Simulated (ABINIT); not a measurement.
## AlGaP2 (zincblende [001] superlattice) (P-4m2): changed settings of a GW run in ABINIT

What do changed inputs do to GW on AlGaP2 (zincblende [001] superlattice) (P-4m2)?

Program: ABINIT 10.8.3. Level of theory: LDA and many-body steps on it, plane waves. Results are calculated unless marked as measured.

The structure was built from a prototype and need not be the compound's stable phase.

## (1) Set-up

It takes space group P-4m2 (No. 115, tetragonal). Conventional cell: a = 3.832 Å, b = 3.832 Å, c = 5.405 Å, α = 90.00°, β = 90.00°, γ = 90.00°. Nearest to Ga lie 4 P at 2.34 Å. P has 2 Ga at 2.34 Å and 2 Al at 2.35 Å nearest. Nearest to Al lie 4 P at 2.35 Å. It derives from GaP. Farther neighbours are not listed.

The structure was relaxed with LDA. The structure type comes from a generator and need not be one that this composition takes. The runs that relaxed it are not among those shown.

## (2) Screening, 4×4×2 mesh, 122 bands, screening to 136.1 eV

This step: ABINIT 10.8.3; RPA screening on LDA, plane waves, norm-conserving pseudopotentials.

The RPA dielectric matrix is built and inverted for each q.

run.abi

```
acell 3*1.0 Angstrom
rprim 
  3.831797478269 -0.000000000000 -0.000000000000
  -0.000000000000 3.831797478269 0.000000000000
  -0.000000000000 0.000000000000 5.404841216857
ntypat 3
znucl 31 15 13
natom 4
typat 1 2 3 2
xred 
  -0.000000000000 -0.000000000000 0.125000000000
  0.500000000000 -0.000000000000 0.374237784154
  0.500000000000 0.500000000000 0.625000000000
  -0.000000000000 0.500000000000 0.875739439871
pp_dirpath "pseudos"
pseudos "Ga.upf, P.upf, Al.upf"
ecut 45
ngkpt 4 4 2
nshiftk 1
shiftk 0 0 0
kptopt 1
chksymbreak 0
istwfk *1
occopt 1
irdwfk 1
optdriver 3
nband 122
ecuteps 5
inclvkb 2
awtr 1
symchi 1
indata_prefix "in"
outdata_prefix "out"
tmpdata_prefix "tmp"
```

Run with:

```sh
OMP_NUM_THREADS=1 mpirun -n 8 abinit run.abi > log
```

What it wrote:

```text
.Version 10.8.3 of ABINIT. v10.8.2 released Aug 2026.

 Symmetries : space group Pm m 2 (# 25); Bravais oP (primitive ortho.)
[... echo of the input left out ...]
== DATASET  1 ==================================================================
-   mpi_nproc: 8, omp_nthreads: 1 (-1 if OMP is not activated)

--- !DatasetInfo
iteration_state: {dtset: 1, }
dimensions: {natom: 4, nkpt: 18, mband: 122, nsppol: 1, nspinor: 1, nspden: 1, mpw: 7774, }
cutoff_energies: {ecut:  45.0, pawecutdg:  -1.0, }
electrons: {nelect:   3.40000000E+01, charge:   0.00000000E+00, occopt:   1.00000000E+00, tsmear:   1.00000000E-02, }

 SCREENING: Calculation of the susceptibility and dielectric matrices

 Based on a program developped by R.W. Godby, V. Olevano, G. Onida, and L. Reining.
 Incorporated in ABINIT by V. Olevano, G.-M. Rignanese, and M. Torrent.
.Using double precision arithmetic ; gwpc =  8

[... cell and pseudopotentials left out ...]
--------------------------------------------------------------------------------

 ==== K-mesh for the wavefunctions ====
 Number of points in the irreducible wedge :    18
[... list of points left out ...]
 Together with  4 symmetry operations and time-reversal symmetry
 yields    32 points in the full Brillouin Zone.

 ==== Q-mesh for the screening function ====
 Number of points in the irreducible wedge :    18
[... list of points left out ...]
 Together with  4 symmetry operations and time-reversal symmetry
 yields    32 points in the full Brillouin Zone.

 setmesh: FFT mesh size selected  =    30x   30x   45
          total number of points  =        40500

 vcoul_init : cutoff-mode = AUXILIARY_FUNCTION
 q-points for optical limit:   1
     1)      0.000010    0.000020    0.000030

- screening: taking advantage of time-reversal symmetry
- Maximum band index for partially occupied states nbvw = 17
- Remaining bands to be divided among processors   nbcw = 105
- Number of bands treated by each node ~13

 Number of electrons calculated from density =   34.0000; Expected =   34.0000
 average of density, n =  0.063488
 r_s =    1.5550
 omega_plasma =   24.3054 [eV]

 calculating chi0 at frequencies [eV] :
  1    0.000000E+00    0.000000E+00
  2    0.000000E+00    2.430540E+01

--------------------------------------------------------------------------------
  q-point number  1        q = ( 0.000000, 0.000000, 0.000000) [r.l.u.]
--------------------------------------------------------------------------------
[... chi0 elements left out ...]
 For q-point:  0.000010 0.000020 0.000030
  dielectric constant =  11.5168
  dielectric constant without local fields =  12.8564

  Average fulfillment of the sum rule on Im[epsilon] for q-point    1 :     47.55  [%]
[... wings left out ...]
  q-point number  2        q = ( 0.250000, 0.000000, 0.000000) [r.l.u.]
--------------------------------------------------------------------------------
[... chi0 elements left out ...]
  Average fulfillment of the sum rule on Im[epsilon] for q-point    2 :     52.10  [%]

 [... 16 further q-points ...]
```

Wall time 3.3 min (8 MPI ranks of Arm Neoverse N1, shared host); peak memory 4.1 GiB; 27 min of CPU time.

Numbers from this step:

```yaml
eps_infinity_with_local_fields_on_this_mesh_along_the_program_s_q_direction: 11.52
the_same_without_local_fields: 12.86
plasma_frequency: 24.31 eV
plane_waves_in_the_screening_matrix: 287
```

Local fields lower ε∞ by 10 %. On a Γ-centred mesh this coarse the value itself is usually too large, while a short band sum pulls it down.

## (3) Base

The self-energy is evaluated for the states that the input lists, and the levels follow from it, in one-shot runs by the linearised quasiparticle equation.

This step: G0W0 on LDA, plane waves, norm-conserving pseudopotentials.

Changes to run.abi since step 2:

```diff
@@ -25,8 +25,17 @@
 irdwfk 1
-optdriver 3
+optdriver 4
 nband 122
+gwcalctyp 0
+ecutsigx 45
+symsigma 1
+nkptgw 2
+kptgw 
+  0.0000000000 0.0000000000 0.0000000000
+  0.5000000000 0.5000000000 0.0000000000
+bdgw 
+  16 19
+  15 19
 ecuteps 5
-inclvkb 2
-awtr 1
-symchi 1
+irdscr 1
+ppmodel 1
 indata_prefix "in"
```

What it wrote:

```text
.Version 10.8.3 of ABINIT. v10.8.2 released Aug 2026.

 Symmetries : space group Pm m 2 (# 25); Bravais oP (primitive ortho.)
[... echo of the input left out ...]
== DATASET  1 ==================================================================
-   mpi_nproc: 8, omp_nthreads: 1 (-1 if OMP is not activated)

--- !DatasetInfo
iteration_state: {dtset: 1, }
dimensions: {natom: 4, nkpt: 18, mband: 122, nsppol: 1, nspinor: 1, nspden: 1, mpw: 7774, }
cutoff_energies: {ecut:  45.0, pawecutdg:  -1.0, }
electrons: {nelect:   3.40000000E+01, charge:   0.00000000E+00, occopt:   1.00000000E+00, tsmear:   1.00000000E-02, }

 SIGMA: Calculation of the GW corrections

 Based on a program developped by R.W. Godby, V. Olevano, G. Onida, and L. Reining.
 Incorporated in ABINIT by V. Olevano, G.-M. Rignanese, and M. Torrent.
.Using double precision arithmetic ; gwpc =  8

[... cell and pseudopotentials left out ...]
--------------------------------------------------------------------------------

 ==== K-mesh for the wavefunctions ====
 Number of points in the irreducible wedge :    18
[... list of points left out ...]
 Together with  4 symmetry operations and time-reversal symmetry
 yields    32 points in the full Brillouin Zone.

 ==== Q-mesh for screening function ====
 Number of points in the irreducible wedge :    18
[... list of points left out ...]
 Together with  4 symmetry operations and time-reversal symmetry
 yields    32 points in the full Brillouin Zone.

 vcoul_init : cutoff-mode = AUXILIARY_FUNCTION
 q-points for optical limit:   1
     1)      0.000010    0.000020    0.000030
 setmesh: FFT mesh size selected  =    45x   45x   64
          total number of points  =       129600

 Number of electrons calculated from density =   34.0000; Expected =   34.0000
 average of density, n =  0.063488
 r_s =    1.5550
 omega_plasma =   24.3054 [eV]

 === KS Band Gaps ===
  >>>> For spin  1
   Minimum direct gap =   1.4953 [eV], located at k-point      :   0.0000  0.0000  0.0000
   Fundamental gap    =   1.4395 [eV], Top of valence bands at :   0.0000  0.0000  0.0000
                                       Bottom of conduction at :   0.5000  0.5000  0.0000
 SIGMA fundamental parameters:
 PLASMON POLE MODEL  1
 number of plane-waves for SigmaX                 7731
 number of plane-waves for SigmaC and W            287
 number of plane-waves for wavefunctions          7731
 number of bands                                   122
 number of independent spin polarizations            1
 number of spinorial components                      1
 number of k-points in IBZ                          18
 number of q-points in IBZ                          18
 number of symmetry operations                       4
 number of k-points in BZ                           32
 number of q-points in BZ                           32
 number of frequencies for dSigma/dE                 9
 frequency step for dSigma/dE [eV]                0.25
 number of omega for Sigma on real axis              0
 max omega for Sigma on real axis  [eV]           0.00
 zcut for avoiding poles [eV]                     0.10

 EPSILON^-1 parameters (SCR file):
 dimension of the eps^-1 matrix on file            287
 dimension of the eps^-1 matrix used               287
 number of plane-waves for wavefunctions          7731
 number of bands                                   122
 number of q-points in IBZ                          18
 number of frequencies                               2
 number of real frequencies                          1
 number of imag frequencies                          1

 matrix elements of self-energy operator (all in [eV])

 Perturbative Calculation

--- !SelfEnergy_ee
iteration_state: {dtset: 1, }
kpoint     : [   0.000,    0.000,    0.000, ]
spin       : 1
KS_gap     :    1.495
QP_gap     :    2.270
Delta_QP_KS:    0.775
data: !SigmaeeData |
     Band     E0 <VxcDFT>   SigX SigC(E0)      Z dSigC/dE  Sig(E)    E-E0       E
       16   4.796 -12.581 -14.651   1.422   0.774  -0.292 -13.083  -0.502   4.294
       17   4.796 -12.581 -14.651   1.422   0.774  -0.292 -13.083  -0.502   4.295
       18   6.291  -9.593  -5.641  -3.609   0.798  -0.253  -9.320   0.273   6.564
       19   6.525 -11.318  -6.975  -3.630   0.793  -0.261 -10.752   0.566   7.091

--- !SelfEnergy_ee
iteration_state: {dtset: 1, }
kpoint     : [   0.500,    0.500,    0.000, ]
spin       : 1
KS_gap     :    3.850
QP_gap     :    4.817
Delta_QP_KS:    0.967
data: !SigmaeeData |
     Band     E0 <VxcDFT>   SigX SigC(E0)      Z dSigC/dE  Sig(E)    E-E0       E
       15   2.327 -11.479 -14.311   2.117   0.765  -0.308 -12.026  -0.547   1.780
       16   2.327 -11.479 -14.311   2.117   0.765  -0.308 -12.026  -0.547   1.780
       17   2.386 -10.990 -14.057   2.173   0.763  -0.311 -11.672  -0.682   1.704
       18   6.236  -9.313  -5.346  -3.610   0.800  -0.250  -9.028   0.286   6.521
       19   6.236  -9.313  -5.346  -3.610   0.800  -0.250  -9.028   0.286   6.521

== END DATASET(S) ==============================================================
================================================================================

 -outvars: echo values of variables after computation  --------
           etotal      0.0000000000E+00
            nband         122
             nkpt          18
          spgroup          25
 [... the other variables as echoed above ...]

 Calculation completed.
```

Run time: 27 s. Hardware: 8 MPI ranks; peak memory 3 GiB.

This step gave:

```
G0W0 gap on the points computed              : 2.226 eV
starting gap on the mesh                     : 1.439 eV
k of the valence top                         : 0, 0, 0
k of the conduction bottom                   : 0.5, 0.5, 0
Z at the valence top                         : 0.774
Z at the conduction bottom                   : 0.8
least direct G0W0 gap on the computed points : 2.269 eV
```

The gap on the mesh goes from 1.44 eV to 2.23 eV, a correction of +0.79 eV.

## (4) No symmetry in the self-energy

Changes to run.abi since step 3:

```diff
@@ -29,3 +29,3 @@
 ecutsigx 45
-symsigma 1
+symsigma 0
 nkptgw 2
```

What it wrote:

```text
.Version 10.8.3 of ABINIT. v10.8.2 released Aug 2026.

 Symmetries : space group Pm m 2 (# 25); Bravais oP (primitive ortho.)
[... echo of the input left out ...]
== DATASET  1 ==================================================================
-   mpi_nproc: 8, omp_nthreads: 1 (-1 if OMP is not activated)

--- !DatasetInfo
iteration_state: {dtset: 1, }
dimensions: {natom: 4, nkpt: 18, mband: 122, nsppol: 1, nspinor: 1, nspden: 1, mpw: 7774, }
cutoff_energies: {ecut:  45.0, pawecutdg:  -1.0, }
electrons: {nelect:   3.40000000E+01, charge:   0.00000000E+00, occopt:   1.00000000E+00, tsmear:   1.00000000E-02, }

 SIGMA: Calculation of the GW corrections

 Based on a program developped by R.W. Godby, V. Olevano, G. Onida, and L. Reining.
 Incorporated in ABINIT by V. Olevano, G.-M. Rignanese, and M. Torrent.
.Using double precision arithmetic ; gwpc =  8

[... cell and pseudopotentials left out ...]
--------------------------------------------------------------------------------

 ==== K-mesh for the wavefunctions ====
 Number of points in the irreducible wedge :    18
[... list of points left out ...]
 Together with  4 symmetry operations and time-reversal symmetry
 yields    32 points in the full Brillouin Zone.

 ==== Q-mesh for screening function ====
 Number of points in the irreducible wedge :    18
[... list of points left out ...]
 Together with  4 symmetry operations and time-reversal symmetry
 yields    32 points in the full Brillouin Zone.

 vcoul_init : cutoff-mode = AUXILIARY_FUNCTION
 q-points for optical limit:   1
     1)      0.000010    0.000020    0.000030
 setmesh: FFT mesh size selected  =    45x   45x   64
          total number of points  =       129600

 Number of electrons calculated from density =   34.0000; Expected =   34.0000
[...]
number of omega for Sigma on real axis              0
 max omega for Sigma on real axis  [eV]           0.00
 zcut for avoiding poles [eV]                     0.10

 EPSILON^-1 parameters (SCR file):
 dimension of the eps^-1 matrix on file            287
 dimension of the eps^-1 matrix used               287
 number of plane-waves for wavefunctions          7731
 number of bands                                   122
 number of q-points in IBZ                          18
 number of frequencies                               2
 number of real frequencies                          1
 number of imag frequencies                          1

 matrix elements of self-energy operator (all in [eV])

 Perturbative Calculation

--- !SelfEnergy_ee
iteration_state: {dtset: 1, }
kpoint     : [   0.000,    0.000,    0.000, ]
spin       : 1
KS_gap     :    1.495
QP_gap     :    2.270
Delta_QP_KS:    0.775
data: !SigmaeeData |
     Band     E0 <VxcDFT>   SigX SigC(E0)      Z dSigC/dE  Sig(E)    E-E0       E
       16   4.796 -12.581 -14.651   1.422   0.774  -0.292 -13.083  -0.502   4.294
       17   4.796 -12.581 -14.651   1.422   0.774  -0.292 -13.083  -0.502   4.295
       18   6.291  -9.593  -5.641  -3.609   0.798  -0.253  -9.320   0.273   6.564
[...]
--- !SelfEnergy_ee
iteration_state: {dtset: 1, }
kpoint     : [   0.500,    0.500,    0.000, ]
spin       : 1
KS_gap     :    3.850
QP_gap     :    4.817
Delta_QP_KS:    0.967
data: !SigmaeeData |
     Band     E0 <VxcDFT>   SigX SigC(E0)      Z dSigC/dE  Sig(E)    E-E0       E
[...]
18   6.236  -9.313  -5.346  -3.610   0.800  -0.250  -9.028   0.286   6.521
       19   6.236  -9.313  -5.346  -3.610   0.800  -0.250  -9.028   0.286   6.521

== END DATASET(S) ==============================================================
================================================================================

 -outvars: echo values of variables after computation  --------
           etotal      0.0000000000E+00
            nband         122
             nkpt          18
          spgroup          25
 [... the other variables as echoed above ...]

 Calculation completed.
```

The job ended after 43 s (8 MPI ranks; peak memory 3 GiB).

This step gave:

```yaml
g0w0_gap_on_the_points_computed: 2.226 eV
starting_gap_on_the_mesh: 1.439 eV
k_of_the_valence_top: 0, 0, 0
k_of_the_conduction_bottom: 0.5, 0.5, 0
z_at_the_valence_top: 0.774
z_at_the_conduction_bottom: 0.8
least_direct_g0w0_gap_on_the_computed_points: 2.269 eV
```

Against G0W0 in ABINIT (4×4×2 mesh, 122 bands, screening to 136.1 eV, Godby-Needs plasmon pole), the gap moves by +0.000 eV.

## (5) Scissors in G

Changes to run.abi since step 4:

```diff
@@ -29,3 +29,3 @@
 ecutsigx 45
-symsigma 0
+symsigma 1
 nkptgw 2
@@ -40,2 +40,3 @@
 ppmodel 1
+mbpt_sciss 1.0 eV
 indata_prefix "in"
```

What it wrote:

```text
.Version 10.8.3 of ABINIT. v10.8.2 released Aug 2026.

 Symmetries : space group Pm m 2 (# 25); Bravais oP (primitive ortho.)
[... echo of the input left out ...]
== DATASET  1 ==================================================================
-   mpi_nproc: 8, omp_nthreads: 1 (-1 if OMP is not activated)

--- !DatasetInfo
iteration_state: {dtset: 1, }
dimensions: {natom: 4, nkpt: 18, mband: 122, nsppol: 1, nspinor: 1, nspden: 1, mpw: 7774, }
cutoff_energies: {ecut:  45.0, pawecutdg:  -1.0, }
electrons: {nelect:   3.40000000E+01, charge:   0.00000000E+00, occopt:   1.00000000E+00, tsmear:   1.00000000E-02, }

 SIGMA: Calculation of the GW corrections

 Based on a program developped by R.W. Godby, V. Olevano, G. Onida, and L. Reining.
 Incorporated in ABINIT by V. Olevano, G.-M. Rignanese, and M. Torrent.
.Using double precision arithmetic ; gwpc =  8

[... cell and pseudopotentials left out ...]
--------------------------------------------------------------------------------

 ==== K-mesh for the wavefunctions ====
 Number of points in the irreducible wedge :    18
[... list of points left out ...]
 Together with  4 symmetry operations and time-reversal symmetry
 yields    32 points in the full Brillouin Zone.

 ==== Q-mesh for screening function ====
 Number of points in the irreducible wedge :    18
[... list of points left out ...]
 Together with  4 symmetry operations and time-reversal symmetry
 yields    32 points in the full Brillouin Zone.

 vcoul_init : cutoff-mode = AUXILIARY_FUNCTION
 q-points for optical limit:   1
     1)      0.000010    0.000020    0.000030
 setmesh: FFT mesh size selected  =    45x   45x   64
          total number of points  =       129600

 Number of electrons calculated from density =   34.0000; Expected =   34.0000
[...]
max omega for Sigma on real axis  [eV]           0.00
 zcut for avoiding poles [eV]                     0.10
 scissor energy [eV]                              1.00

 EPSILON^-1 parameters (SCR file):
 dimension of the eps^-1 matrix on file            287
 dimension of the eps^-1 matrix used               287
 number of plane-waves for wavefunctions          7731
 number of bands                                   122
 number of q-points in IBZ                          18
 number of frequencies                               2
 number of real frequencies                          1
 number of imag frequencies                          1

 matrix elements of self-energy operator (all in [eV])

 Perturbative Calculation

--- !SelfEnergy_ee
iteration_state: {dtset: 1, }
kpoint     : [   0.000,    0.000,    0.000, ]
spin       : 1
KS_gap     :    1.495
QP_gap     :    2.375
Delta_QP_KS:    0.880
data: !SigmaeeData |
     Band     E0 <VxcDFT>   SigX SigC(E0)      Z dSigC/dE  Sig(E)    E-E0       E
       16   4.796 -12.581 -14.651   1.504   0.777  -0.286 -13.021  -0.440   4.356
       17   4.796 -12.581 -14.651   1.504   0.777  -0.286 -13.021  -0.440   4.356
       18   6.291  -9.593  -5.641  -3.651   0.800  -0.249  -9.152   0.440   6.732
[...]
--- !SelfEnergy_ee
iteration_state: {dtset: 1, }
kpoint     : [   0.500,    0.500,    0.000, ]
spin       : 1
KS_gap     :    3.850
QP_gap     :    4.934
Delta_QP_KS:    1.084
data: !SigmaeeData |
     Band     E0 <VxcDFT>   SigX SigC(E0)      Z dSigC/dE  Sig(E)    E-E0       E
[...]
18   6.236  -9.313  -5.346  -3.651   0.802  -0.247  -8.862   0.452   6.687
       19   6.236  -9.313  -5.346  -3.651   0.802  -0.247  -8.862   0.452   6.687

== END DATASET(S) ==============================================================
================================================================================

 -outvars: echo values of variables after computation  --------
           etotal      0.0000000000E+00
            nband         122
             nkpt          18
          spgroup          25
 [... the other variables as echoed above ...]

 Calculation completed.
```

It took 27 s on 8 MPI ranks; peak memory 3 GiB; 3.6 min of CPU time.

This step gave:

```
G0W0 gap on the points computed              : 2.331 eV
starting gap on the mesh                     : 1.439 eV
k of the valence top                         : 0, 0, 0
k of the conduction bottom                   : 0.5, 0.5, 0
Z at the valence top                         : 0.777
Z at the conduction bottom                   : 0.802
least direct G0W0 gap on the computed points : 2.376 eV
```

[end of part 1 of 2]

[Paths, hosts, dates, memory and timing lines, banners, echoed tables and standing remarks are left out of the program output.]

[Logs are printed without paths, hosts, clocks, repeated set-up lines and the standing remarks that a program may print on its own settings, such as how far it seeks lower states.]

[Runs of the session that timed out or met a known fault of the program may be left out.]

[Hosts, paths, dates, database ids (printed as entryN), source tags and the programs' standing remarks are cut or masked in the printed files.]

[G0W0 gaps are taken among the corrected bands and points alone; a level outside them can change the order at an edge.]

[Where the unnamed code stands beside ABINIT at settings called matched, ABINIT's density can come from a denser mesh and the files from another edition; pairs whose starting gaps differed by over 0.03 eV were left out, so agreement reads better than it is.]
